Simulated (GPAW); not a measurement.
Consider CdS (zinc-blende (ZnS)1-x(CdS)x, x = 1, F-43m).

```xyz
16
Lattice="0.0000 5.8200 5.8200 5.8200 0.0000 5.8200 5.8200 5.8200 0.0000" Properties=species:S:1:pos:R:3 pbc="T T T"
Cd    0.0000    0.0000    0.0000
S     1.4550    1.4550    1.4550
Cd    2.9100    2.9100    0.0000
S     4.3650    4.3650    1.4550
Cd    2.9100    0.0000    2.9100
S     4.3650    1.4550    4.3650
Cd    5.8200    2.9100    2.9100
S     7.2750    4.3650    4.3650
Cd    0.0000    2.9100    2.9100
S     1.4550    4.3650    4.3650
Cd    2.9100    5.8200    2.9100
S     4.3650    7.2750    4.3650
Cd    2.9100    2.9100    5.8200
S     4.3650    4.3650    7.2750
Cd    5.8200    5.8200    5.8200
S     7.2750    7.2750    7.2750
```

Absorber: atom 2, with 4 Cd at 2.52 Å (tetrahedral). Method: GPAW, PBE, excited-electron core hole (neutral cell), 16-atom cell with 8.2 Å between holes, 4×4×4 k points, dipole transitions, Gaussian full width 0.9 eV up to 4 eV, rising linearly to 3.5 eV at 25 eV.

Question: Where do the maxima of the S K edge fall?

Main maxima up to 24 eV above the zero (height): 3.2 eV (2.17), 6.2 eV (1.82) and 14.2 eV (1.39). A K edge sees empty p states on the absorber. The total-energy difference is 2483.60 eV. One term is added: -16.94 eV, since the hole is spin-paired here and a spin-polarised one costs that much less in the free atom (computed apart). The photon energy is then 2466.66 eV. The functional leaves an error of a few eV in such absolute values.

The S K spectrum (energy from the bottom of the conduction band, which holds the excited electron; intensity scaled to a mean of 1 over the first 20 eV):

```
E (eV)  intensity
  -2.0       0.00
  -1.5       0.00
  -1.0       0.00
  -0.5       0.00
   0.0       0.01
   0.5       0.07
   1.0       0.22
   1.5       0.55
   2.0       1.03
   2.5       1.63
   3.0       2.11
   3.5       2.02
   4.0       1.73
   4.5       1.51
   5.0       1.16
   5.5       1.34
   6.0       1.78
   6.5       1.68
   7.0       1.28
   7.5       1.10
   8.0       0.95
   8.5       0.84
   9.0       0.79
   9.5       0.65
  10.0       0.46
  10.5       0.37
  11.0       0.42
  11.5       0.54
  12.0       0.71
  12.5       0.91
  13.0       1.13
  13.5       1.30
  14.0       1.38
  14.5       1.37
  15.0       1.28
  15.5       1.15
  16.0       1.00
  16.5       0.87
  17.0       0.76
  17.5       0.70
  18.0       0.66
  18.5       0.66
  19.0       0.68
  19.5       0.71
  20.0       0.74
  20.5       0.77
  21.0       0.80
  21.5       0.84
  22.0       0.88
  22.5       0.93
  23.0       1.01
  23.5       1.10
  24.0       1.18
  24.5       1.24
  25.0       1.27
  25.5       1.27
  26.0       1.24
  26.5       1.21
  27.0       1.16
  27.5       1.12
  28.0       1.09
  28.5       1.07
  29.0       1.06
  29.5       1.06
```

The mesh is coarse (0.23 Å⁻¹ between points), so small maxima may be mesh ripples. Lifetime broadening is put in by hand, and intensities beyond about 20 eV depend on it and on the partial waves.

Run times and hardware (GPAW, PBE, CdS, 16 atoms, cutoff 400 eV), all on 4 MPI ranks of Intel Xeon Platinum 8488C (Sapphire Rapids), shared host:

| run | k-mesh | spectrum's k-mesh | empty bands | core hole | wall time |
| --- | --- | --- | --- | --- | --- |
| SCF | 4×4×4 | – | – | – | 52 s |
| core-level spectrum | 3×3×3 | 4×4×4 | 201 | XCH | 3.1 min |

[Banner, clock and machine lines of the logs are left out without a mark of their own.]

[Logs are printed without paths, hosts, clocks, repeated set-up lines and the standing remarks that a program may print on its own settings, such as how far it seeks lower states.]

[Hosts, paths, dates, database ids (printed as entryN), source tags and the programs' standing remarks are cut or masked in the printed files.]

[Lists of maxima count a maximum above −3 eV only where it reaches 4 % of the highest in the window and stands out from its surroundings by 2 % of it (1.5 % where it reaches 55 %); shoulders and weaker maxima are passed over, and of the rest the first, up to two pre-edge ones and the few strongest are named.]
